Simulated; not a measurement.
# The 1T-PdTe2 monolayer under a gate

Wanted: Fermi level and gate voltage of the 1T-PdTe2 monolayer as it is charged.

Method: plane-wave DFT, PBE-D3(BJ), built-in PAW.

## Step 1: Set-up

The cell holds 3 atoms: 2 Te and 1 Pd. Cell: a = 4.030 Å, b = 4.030 Å, c = 36.041 Å, α = 90.0°, β = 90.0°, γ = 120.0°. Vacuum lies along c.

## Step 2: Relaxing the slab

The starting cell is a guess, so the in-plane lattice and the atoms are relaxed first, with the slab cut off from its images along the normal.

The input, input.yaml:

```yaml
crystal:
  lattice:
    - [4.03, 0.0, 0.0]
    - [-2.015, 3.4900823773, 0.0]
    - [0.0, 0.0, 36.0409979678]
  atoms:
    - { symbol: Te, position: [0.6666666667, 0.3333333333, 0.4647485071] }
    - { symbol: Pd, position: [0.0, 0.0, 0.5] }
    - { symbol: Te, position: [0.3333333333, 0.6666666667, 0.5352514929] }
  periodic: [true, true, false]
kpoints:
  mp_grid: { grid: [12, 12, 1] }
hamiltonian:
  xc: pbe
  dispersion: d3bj
scf:
  occupations: { method: fermi_dirac, width: 0.05 }
  convergence: { dr2_threshold: 1.0e-09 }
relax:
  f_tol: 0.004
  max_steps: 90
  cell: {}
output:
  write_potential: true
  write_density: true
  volumetric_format: npy
```

Command:

```console
$ dft run input.yaml --threads 4 --pin off --max-ram 16384MiB --backend cpu --events-out ev --progress --plain --runs-dir out
```

Numbers of over 12 decimals in the logs are rounded to 6 here.

The log of the run:

```text
Warning: relax.cell: scf.convergence.dr2_threshold = 1e-9 eV is looser than the 1.90746711664e-10 eV advised for a relaxation that steers and ends on the stress (1e-10 eV for each atom of the cell: 3, times the square of relax.cell.stress_2d_tol = 0.05 N/m over 12.5 Å (the atoms' height at the walk's start and 5 Å past either face), 3.987e-2 GPa, over a crystal's default 0.05). What an SCF threshold leaves in a stress goes as its square root, and in the free energy as the threshold itself, and one threshold admits the most on a small cell: [figures from the program's tests cut] Set scf.convergence.dr2_threshold to 1.90746711664e-10 eV or tighter. [rest of the remark cut]
Engine: dft, x86_64-unknown-linux-gnu
Pseudopotentials: kind: paw
Pseudopotential: Te, paw, valence charge 16, recommended cutoff 420 eV (normal), Te.paw
Pseudopotential: Pd, paw, valence charge 18, recommended cutoff 420 eV (normal), Pd.paw
Functional definition: PBE
  parameter kappa = 0.804
  parameter beta = 0.066725
  exchange = pbe_x(kappa = kappa, mu = beta*pi^2/3)
  correlation = pbe_c(beta = beta)
Crystal: 3 atoms, lattice volume = 506.918 Å³
Basis set: ecut = 420 eV, 9961 PW (Γ), exchange–correlation on 54×54×486 points (8 copies of the dense FFT grid, shifted against one another)
Bands: 30, of which v1, the nominal top of the filled ones, is band 25 counted from 1 (24 counted from 0)
Symmetry: 12 space group operations
Space group: P-3m1 (ITA 164), of the structure as read, at distance tolerance 8.0e-5 Å
k-points: 19 of 144
Non-local potential: Te, projectors of the file, l = 0: 2, l = 1: 2, l = 2: 2, l = 3: 2
Non-local potential: Pd, projectors of the file, l = 0: 2, l = 1: 2, l = 2: 2, l = 3: 1
PAW form: soft (Blöchl's): semilocal exchange-correlation on the pseudo side does not see the compensation charge
PAW one-centre angular grid: Te, 590 points (default); XC on 64 Gauss nodes
PAW one-centre angular grid: Pd, 590 points (default); XC on 64 Gauss nodes
Initial density: superposition of atomic densities (neutral atoms: chi_scale 0, normalization atom), corrected by the library's trained network
Initial wavefunctions: pseudopotential atomic-orbital guess
Functional: x = pbe(κ = 0.804, μ = 0.219515), c = pbe(β = 0.066725)
SCF iter   1: F=—  HF=-20934.372994 eV  |F-HF|=—  |Δ(HF+E_count)|=         —  Δρ=1.49e-3  dr2=1.63e-2  ethr=1.77e-3  ⟨swp⟩=17.4  Hψ=4300  notcnv=0
preconditioner: auto → LDOS  [insulator: Δε(μ)=0.411 eV  Ē_g=8.320 eV  σ=0.050 eV  W_gap=0.97  n_scr=50 (ndim 8)  ℏωp=7.7 eV  f_vac=0.813  D(μ)=0.09/eV (n_scr^D=2)  ε∞_Penn≈1.9  β→1.0]
SCF iter   2: F=—  HF=-20934.373852 eV  |F-HF|=—  |Δ(HF+E_count)|=   8.59e-4  Δρ=2.45e-3  dr2=4.74e-2  ethr=3.26e-5  ⟨swp⟩=4.4  Hψ=1786  notcnv=0  defer=1
SCF iter   3: F=—  HF=-20934.366993 eV  |F-HF|=—  |Δ(HF+E_count)|=   6.86e-3  Δρ=3.29e-4  dr2=6.83e-4  ethr=3.26e-5  ⟨swp⟩=3.6  Hψ=1218  notcnv=0  defer=1
SCF iter   4: F=—  HF=-20934.366946 eV  |F-HF|=—  |Δ(HF+E_count)|=   4.73e-5  Δρ=4.30e-5  dr2=1.22e-5  ethr=1.37e-6  ⟨swp⟩=3.3  Hψ=1142  notcnv=0  defer=1
SCF iter   5: F=—  HF=-20934.366929 eV  |F-HF|=—  |Δ(HF+E_count)|=   1.69e-5  Δρ=2.58e-5  dr2=4.85e-6  ethr=2.44e-8  ⟨swp⟩=3.8  Hψ=1287  notcnv=0  defer=1
SCF iter   6: F=—  HF=-20934.367046 eV  |F-HF|=—  |Δ(HF+E_count)|=   1.17e-4  Δρ=7.71e-6  dr2=3.15e-7  ethr=9.71e-9  ⟨swp⟩=3.5  Hψ=1258  notcnv=0  defer=1
SCF iter   7: F=—  HF=-20934.367046 eV  |F-HF|=—  |Δ(HF+E_count)|=   6.33e-8  Δρ=1.37e-6  dr2=1.06e-8  ethr=6.31e-10  ⟨swp⟩=2.2  Hψ=1007  notcnv=0  defer=1
SCF iter   8: F=—  HF=-20934.367046 eV  |F-HF|=—  |Δ(HF+E_count)|=   2.40e-8  Δρ=4.65e-7  dr2=1.57e-9  ethr=2.00e-12  ⟨swp⟩=13.1  Hψ=4535  notcnv=0
SCF iter   9: F=-20934.367046 eV  HF=-20934.367046 eV  |F-HF|=3.35e-10  |Δ(HF+E_count)|=   1.69e-9  Δρ=5.28e-8  dr2=1.65e-11  ethr=2.00e-12  ⟨swp⟩=10.6  Hψ=3747  notcnv=0
SCF 1 converged in 9 iterations: F = -20934.367046 eV  dr2 = 1.65e-11
  greatest PAW one-centre occupation: 0.999 electrons in one spin orbital (limit 2), on the Pd atom at site 1 (counted from 0), in its partial waves of l = 0
relax step   1: F+E_penalty+E_count = -20934.36704590 eV  Δ(F+E_penalty+E_count) = +0.000e0 eV  max|allowed force component| = 9.403e-1 eV/Å  Δτ_max = 0.0000 Å  P = +1.467 N/m  Ω = 506.918 Å³  fix = [c, alpha, beta]  reactions: c +0.000 N/m  (9 SCF iters, accepted)
Crystal: 3 atoms, lattice volume = 506.182 Å³
Basis set: ecut = 420 eV, 9925 PW (Γ), exchange–correlation on 54×54×486 points (8 copies of the dense FFT grid, shifted against one another)
Initial density: handed on by an earlier stage of this run
Initial wavefunctions: those handed on with the density
iter 1 solved again at ethr=6.05e-5 eV; its pass at ethr=3.10e-3 eV (dr2=3.02e-2 eV) is discarded
SCF iter   1: F=—  HF=-20934.390256 eV  |F-HF|=—  |Δ(HF+E_count)|=         —  Δρ=3.61e-3  dr2=3.27e-2  ethr=6.05e-5  ⟨swp⟩=3.1  Hψ=4136  notcnv=0
preconditioner: auto → LDOS  [metal: Δε(μ)=0.101 eV  Ē_g=7.881 eV  σ=0.050 eV  W_gap=0.43  n_scr=50 (ndim 8)  ℏωp=7.7 eV  f_vac=0.801  D(μ)=0.66/eV (n_scr^D=4)  β→1.0]
SCF iter   2: F=—  HF=-20934.396172 eV  |F-HF|=—  |Δ(HF+E_count)|=   5.92e-3  Δρ=1.62e-3  dr2=3.71e-2  ethr=6.05e-5  ⟨swp⟩=4.3  Hψ=1431  notcnv=0  defer=1
SCF iter   3: F=—  HF=-20934.389989 eV  |F-HF|=—  |Δ(HF+E_count)|=   6.18e-3  Δρ=9.34e-4  dr2=1.12e-2  ethr=6.05e-5  ⟨swp⟩=3.4  Hψ=1281  notcnv=0
SCF iter   4: F=—  HF=-20934.388565 eV  |F-HF|=—  |Δ(HF+E_count)|=   1.42e-3  Δρ=2.37e-4  dr2=7.83e-4  ethr=2.24e-5  ⟨swp⟩=2.6  Hψ=941  notcnv=0  defer=1
SCF iter   5: F=—  HF=-20934.388380 eV  |F-HF|=—  |Δ(HF+E_count)|=   1.85e-4  Δρ=6.57e-5  dr2=3.87e-5  ethr=1.57e-6  ⟨swp⟩=3.5  Hψ=1198  notcnv=0  defer=1
SCF iter   6: F=—  HF=-20934.388414 eV  |F-HF|=—  |Δ(HF+E_count)|=   3.36e-5  Δρ=1.28e-5  dr2=1.25e-6  ethr=7.75e-8  ⟨swp⟩=2.6  Hψ=879  notcnv=0  defer=1
SCF iter   7: F=—  HF=-20934.388535 eV  |F-HF|=—  |Δ(HF+E_count)|=   1.21e-4  Δρ=3.82e-6  dr2=6.89e-8  ethr=2.50e-9  ⟨swp⟩=3.6  Hψ=1222  notcnv=0  defer=1
SCF iter   8: F=—  HF=-20934.388535 eV  |F-HF|=—  |Δ(HF+E_count)|=   6.72e-8  Δρ=7.88e-7  dr2=2.14e-9  ethr=1.38e-10  ⟨swp⟩=3.6  Hψ=1227  notcnv=0  defer=1
SCF iter   9: F=-20934.388535 eV  HF=-20934.388535 eV  |F-HF|=2.99e-9  |Δ(HF+E_count)|=   8.63e-9  Δρ=1.71e-7  dr2=1.40e-10  ethr=2.00e-12  ⟨swp⟩=11.5  Hψ=3923  notcnv=0
SCF 2 converged in 9 iterations: F = -20934.388535 eV  dr2 = 1.40e-10
relax step   2: F+E_penalty+E_count = -20934.38853478 eV  Δ(F+E_penalty+E_count) = -2.149e-2 eV  max|allowed force component| = 7.123e-1 eV/Å  Δτ_max = 0.1949 Å  P = -2.810 N/m  Ω = 506.182 Å³  energy of the carried Pulay correction = +2.672e-5 eV  fix = [c, alpha, beta]  reactions: c -0.000 N/m  (9 SCF iters, accepted)
Crystal: 3 atoms, lattice volume = 498.161 Å³
Basis set: ecut = 420 eV, 9841 PW (Γ), exchange–correlation on 54×54×486 points (8 copies of the dense FFT grid, shifted against one another)
iter 1 solved again at ethr=3.19e-5 eV; its pass at ethr=3.10e-3 eV (dr2=1.59e-2 eV) is discarded
SCF iter   1: F=—  HF=-20934.469602 eV  |F-HF|=—  |Δ(HF+E_count)|=         —  Δρ=1.55e-3  dr2=1.37e-2  ethr=3.19e-5  ⟨swp⟩=2.4  Hψ=3907  notcnv=0
preconditioner: auto → LDOS  [insulator: Δε(μ)=0.225 eV  Ē_g=8.083 eV  σ=0.050 eV  W_gap=0.78  n_scr=50 (ndim 8)  ℏωp=7.8 eV  f_vac=0.806  D(μ)=0.26/eV (n_scr^D=2)  ε∞_Penn≈1.9  β→1.0]
SCF iter   2: F=—  HF=-20934.483573 eV  |F-HF|=—  |Δ(HF+E_count)|=   1.40e-2  Δρ=3.40e-3  dr2=1.06e-1  ethr=2.75e-5  ⟨swp⟩=3.4  Hψ=1381  notcnv=0  recentre
SCF iter   3: F=—  HF=-20934.468237 eV  |F-HF|=—  |Δ(HF+E_count)|=   1.53e-2  Δρ=7.88e-4  dr2=3.32e-3  ethr=2.75e-5  ⟨swp⟩=3.4  Hψ=1489  notcnv=0  defer=1
SCF iter   4: F=—  HF=-20934.467950 eV  |F-HF|=—  |Δ(HF+E_count)|=   2.86e-4  Δρ=1.14e-4  dr2=6.69e-5  ethr=6.63e-6  ⟨swp⟩=2.3  Hψ=843  notcnv=0  defer=1
SCF iter   5: F=—  HF=-20934.467918 eV  |F-HF|=—  |Δ(HF+E_count)|=   3.26e-5  Δρ=2.83e-5  dr2=4.60e-6  ethr=1.34e-7  ⟨swp⟩=4.3  Hψ=1420  notcnv=0  defer=1
SCF iter   6: F=—  HF=-20934.468032 eV  |F-HF|=—  |Δ(HF+E_count)|=   1.14e-4  Δρ=9.97e-6  dr2=4.86e-7  ethr=9.20e-9  ⟨swp⟩=3.4  Hψ=1159  notcnv=0  defer=1
SCF iter   7: F=—  HF=-20934.468032 eV  |F-HF|=—  |Δ(HF+E_count)|=   4.21e-7  Δρ=1.24e-6  dr2=3.81e-9  ethr=9.73e-10  ⟨swp⟩=2.6  Hψ=1124  notcnv=0  defer=1
SCF iter   8: F=-20934.468032 eV  HF=-20934.468032 eV  |F-HF|=2.04e-9  |Δ(HF+E_count)|=   3.46e-8  Δρ=2.78e-7  dr2=2.59e-10  ethr=2.00e-12  ⟨swp⟩=12.8  Hψ=4515  notcnv=0
SCF 3 converged in 8 iterations: F = -20934.468032 eV  dr2 = 2.59e-10
relax step   3: F+E_penalty+E_count = -20934.46803238 eV  Δ(F+E_penalty+E_count) = -7.950e-2 eV  max|allowed force component| = 9.466e-2 eV/Å  Δτ_max = 0.0649 Å  P = -0.738 N/m  Ω = 498.161 Å³  energy of the carried Pulay correction = +3.205e-4 eV  fix = [c, alpha, beta]  reactions: c -0.000 N/m  (8 SCF iters, accepted)
[...]
relax step   4: F+E_penalty+E_count = -20934.47207874 eV  Δ(F+E_penalty+E_count) = -4.046e-3 eV  max|allowed force component| = 3.482e-2 eV/Å  Δτ_max = 0.0033 Å  P = -0.088 N/m  Ω = 493.085 Å³  energy of the carried Pulay correction = +5.088e-4 eV  fix = [c, alpha, beta]  reactions: c -0.000 N/m  (7 SCF iters, accepted)
[...]
relax step   5: F+E_penalty+E_count = -20934.47273657 eV  Δ(F+E_penalty+E_count) = -6.578e-4 eV  max|allowed force component| = 1.692e-2 eV/Å  Δτ_max = 0.0075 Å  P = -0.013 N/m  Ω = 490.893 Å³  energy of the carried Pulay correction = +5.908e-4 eV  fix = [c, alpha, beta]  reactions: c -0.000 N/m  (6 SCF iters, accepted)
[...]
relax step   6: F+E_penalty+E_count = -20934.47286388 eV  Δ(F+E_penalty+E_count) = -1.273e-4 eV  max|allowed force component| = 6.718e-4 eV/Å  Δτ_max = 0.0043 Å  P = -0.008 N/m  Ω = 489.957 Å³  energy of the carried Pulay correction = +6.258e-4 eV  fix = [c, alpha, beta]  reactions: c -0.000 N/m  (6 SCF iters, accepted)
Initial wavefunctions: pseudopotential atomic-orbital guess (no wavefunctions were taken with the density)
iter 1 solved again at ethr=2.38e-6 eV; its pass at ethr=3.10e-3 eV (dr2=1.19e-3 eV) is discarded
SCF iter   1: F=—  HF=-20934.472106 eV  |F-HF|=—  |Δ(HF+E_count)|=         —  Δρ=2.19e-5  dr2=3.71e-7  ethr=2.38e-6  ⟨swp⟩=5.1  Hψ=6047  notcnv=0
eigensolver tolerance schedule: the retry pair's looser diagonalisation over-reported the residual by 3207.06 of it (diagonalisation noise at an unbounded share of the residual, at the tolerance the schedule requests for it); recorded, not acted on — ethr = c·dr2/N_el stays at c = 1.0e-1
preconditioner: auto → LDOS  [insulator: Δε(μ)=0.130 eV  Ē_g=8.165 eV  σ=0.050 eV  W_gap=0.53  n_scr=50 (ndim 8)  ℏωp=7.9 eV  f_vac=0.805  D(μ)=0.50/eV (n_scr^D=4)  ε∞_Penn≈1.9  β→1.0]
SCF iter   2: F=—  HF=-20934.472213 eV  |F-HF|=—  |Δ(HF+E_count)|=   1.07e-4  Δρ=5.69e-6  dr2=1.63e-7  ethr=7.43e-10  ⟨swp⟩=4.8  Hψ=1791  notcnv=0
SCF iter   3: F=—  HF=-20934.472213 eV  |F-HF|=—  |Δ(HF+E_count)|=   1.48e-8  Δρ=6.84e-6  dr2=3.89e-7  ethr=3.25e-10  ⟨swp⟩=3.0  Hψ=1164  notcnv=0
SCF iter   4: F=—  HF=-20934.472213 eV  |F-HF|=—  |Δ(HF+E_count)|=   1.81e-8  Δρ=1.42e-6  dr2=1.64e-8  ethr=3.25e-10  ⟨swp⟩=2.5  Hψ=813  notcnv=0
SCF iter   5: F=—  HF=-20934.472213 eV  |F-HF|=—  |Δ(HF+E_count)|=   2.33e-9  Δρ=5.52e-7  dr2=2.05e-9  ethr=3.29e-11  ⟨swp⟩=3.1  Hψ=1208  notcnv=0
SCF iter   6: F=-20934.472213 eV  HF=-20934.472213 eV  |F-HF|=1.13e-10  |Δ(HF+E_count)|=  5.53e-10  Δρ=6.06e-8  dr2=4.27e-11  ethr=2.00e-12  ⟨swp⟩=17.6  Hψ=4572  notcnv=0
SCF 7 converged in 6 iterations: F = -20934.472213 eV  dr2 = 4.27e-11
relax step   7: F+E_penalty+E_count = -20934.47221279 eV  Δ(F+E_penalty+E_count) = +6.511e-4 eV  max|allowed force component| = 7.112e-4 eV/Å  Δτ_max = 0.0000 Å  P = -0.006 N/m  Ω = 489.957 Å³  fix = [c, alpha, beta]  reactions: c -0.000 N/m  stress off target by 6.32e-3 N/m on what of the cell is left free  SCF on the basis re-selected at this cell (its energy is not comparable with the rows above)  (6 SCF iters)
basis re-selected at this cell: Δ(F+E_penalty+E_count) = +6.511e-4 eV, ΔP = +0.002 N/m vs the last step (what re-selecting the basis moved, of the pressure what is left beyond the Pulay correction that the steps carried, after the strain that the cell walked since its last selection, with what the two solves' SCF thresholds leave and, on support functions, any second-order correction that the steps lacked; it is no m [...]
SCF converged after 6 iterations
Free energy (F): -20934.472213 eV
Harris-Foulkes:  -20934.472213 eV  (|F-HF|=1.13e-10)
Internal energy: -20934.467437 eV  (E = F + TS)
E sigma→0 (E₀):  -20934.469825 eV
Entropy (-TS):   -0.004776 eV (-1.592 meV/atom)
Fermi energy:    -4.452580 eV
--- Per-component energies (eV) ---
  E_band       = -1551.096649
  E_kinetic    = 874.251003
  E_local      = -131159.100361  (includes V_loc(G=0)·N_el)
  E_nonlocal   = -404.577240
  E_hartree    = 65323.588600
  E_xc         = -417.154045
  E_vxc        = -419.739199  (∫ρ·V_xc dr)
  E_paw        = -13074.702316  (= ΣΔE_a)
  E_vpaw       = -1089.108630  (= ΣTr[D̂ρ^β])
  E_aug_tail   = -0.000181  (compensation charges beyond the density's cutoff)
  E_ewald      = 57924.221424
  E_disp       = -0.994322  (pairwise vdW)
  E_smearing   = -0.004776  (= −TS)
  E_closure    = 0.000000  (closes the sum)
  Σ components = -20934.472213   (vs F -20934.472213, Δ=0.00e0)
--- Forces (eV/Å), atoms counted from 1 ---
  atom   1  Te     0.00000000     0.00000000    -0.00071116
  atom   2  Pd     0.00000000     0.00000000     0.00000000
  atom   3  Te     0.00000000    -0.00000000     0.00071116
  max |Σ_I F_I| component: 2.17e-19 eV/Å
--- 2D stress c σ (N/m, compression-positive) ---
       -0.006321      -0.000000      -0.000000
        0.000000      -0.006321      -0.000000
       -0.000000      -0.000000      -0.000000
  P = ½ c Tr σ = -0.0063 N/m
--- Band table (eV; the first three rows and the last of 19) ---
  k-point 0: bands = [... 21 lower, -6.6758, -5.3875, -4.4856, -4.4856, -2.8067, -2.8067, -0.7432, -0.5182, ... 1 higher]
  k-point 1: bands = [... 21 lower, -6.7406, -5.2825, -4.8355, -4.5855, -3.2661, -2.8827, -0.5987, -0.3782, ... 1 higher]
  k-point 2: bands = [... 21 lower, -6.9552, -5.5638, -5.0051, -4.8933, -4.0826, -3.0084, -0.2929, -0.1335, ... 1 higher]
  k-point 18: bands = [... 21 lower, -7.8814, -7.1554, -6.6109, -6.6109, -4.0417, -4.0417, 0.3326, 1.8201, ... 1 higher]
  the weakly bound empty levels are not read free of the cell's end (no_gap_told)
--- Relaxed structure (6 steps of the walk, 6 accepted, 1 SCFs on fresh bases) ---
  F+E_penalty+E_count = -20934.47221279 eV   max|allowed force component| = 7.112e-4 eV/Å   (the final SCF, on the basis selected at the relaxed cell)
  cell:  # Å, volume = 489.9574 Å³
    - [3.962009, 0, 0]
    - [-1.981004, 3.431200, 0]
    - [0, 0, 36.0409979678]
  atoms:
    - { symbol: Te, position: [0.666667, 0.333333, 0.460904] }
    - { symbol: Pd, position: [0, 0, 0.5] }
    - { symbol: Te, position: [0.333333, 0.666667, 0.539096] }
```

It took 26 s on 4 threads of Intel Xeon Platinum 8375C at 2.90GHz (Ice Lake), shared host; peak memory 1 GiB; 96 s of CPU time.

The steps of the relaxation:

```tsv
step	energy less that of the first step (eV)	largest force component (eV/Å)	volume (Å³)
1	0.0000	0.9403	506.92
2	-0.0215	0.7123	506.18
3	-0.1010	0.0947	498.16
4	-0.1050	0.0348	493.08
5	-0.1057	0.0169	490.89
6	-0.1058	0.0007	489.96
7*	-0.1052	0.0007	489.96
```

Relaxation steps marked * repeat the geometry before them on a plane-wave basis chosen anew for their cell, so energy and pressure can jump there.

Forces are held to the 12 operations that the run works with; a distortion that breaks them can't arise in this run.

```tsv
cell as run	before	after	change
a (Å)	4.030	3.962	-1.7 %
b (Å)	4.030	3.962	-1.7 %
```

The atoms that moved most (Å, along periodic axes as changes of fractional coordinates times the final cell, across vacuum about the mean position):

```tsv
atom	dx	dy	dz	length
Te1	0.000	0.000	-0.139	0.139
Te3	0.000	0.000	0.139	0.139
```

The relaxed structure:

```xyz
3
Lattice="3.9620 0.0000 0.0000 -1.9810 3.4312 0.0000 0.0000 0.0000 36.0410" Properties=species:S:1:pos:R:3
Te    1.9810    1.1437   16.6114
Pd    0.0000    0.0000   18.0205
Te    0.0000    2.2875   19.4296
```

Numbers from this step:

| Property | Result |
| --- | --- |
| energy at zero smearing | -20934.4698 eV |

The lattice constant a goes from 4.030 to 3.962 Å.

(Part 1 of 3 ends here.)

[Logs are printed without paths, hosts, clocks, repeated set-up lines and the standing remarks that a program may print on its own settings, such as how far it seeks lower states.]

[Hosts, paths, dates, database ids (printed as entryN), source tags and the programs' standing remarks are cut or masked in the printed files.]

[Maps of the electrostatic potential energy from the program leave out the sawtooth potential of an applied field or a dipole correction, so their vacuum need not be flat; planar profiles and work functions include it.]
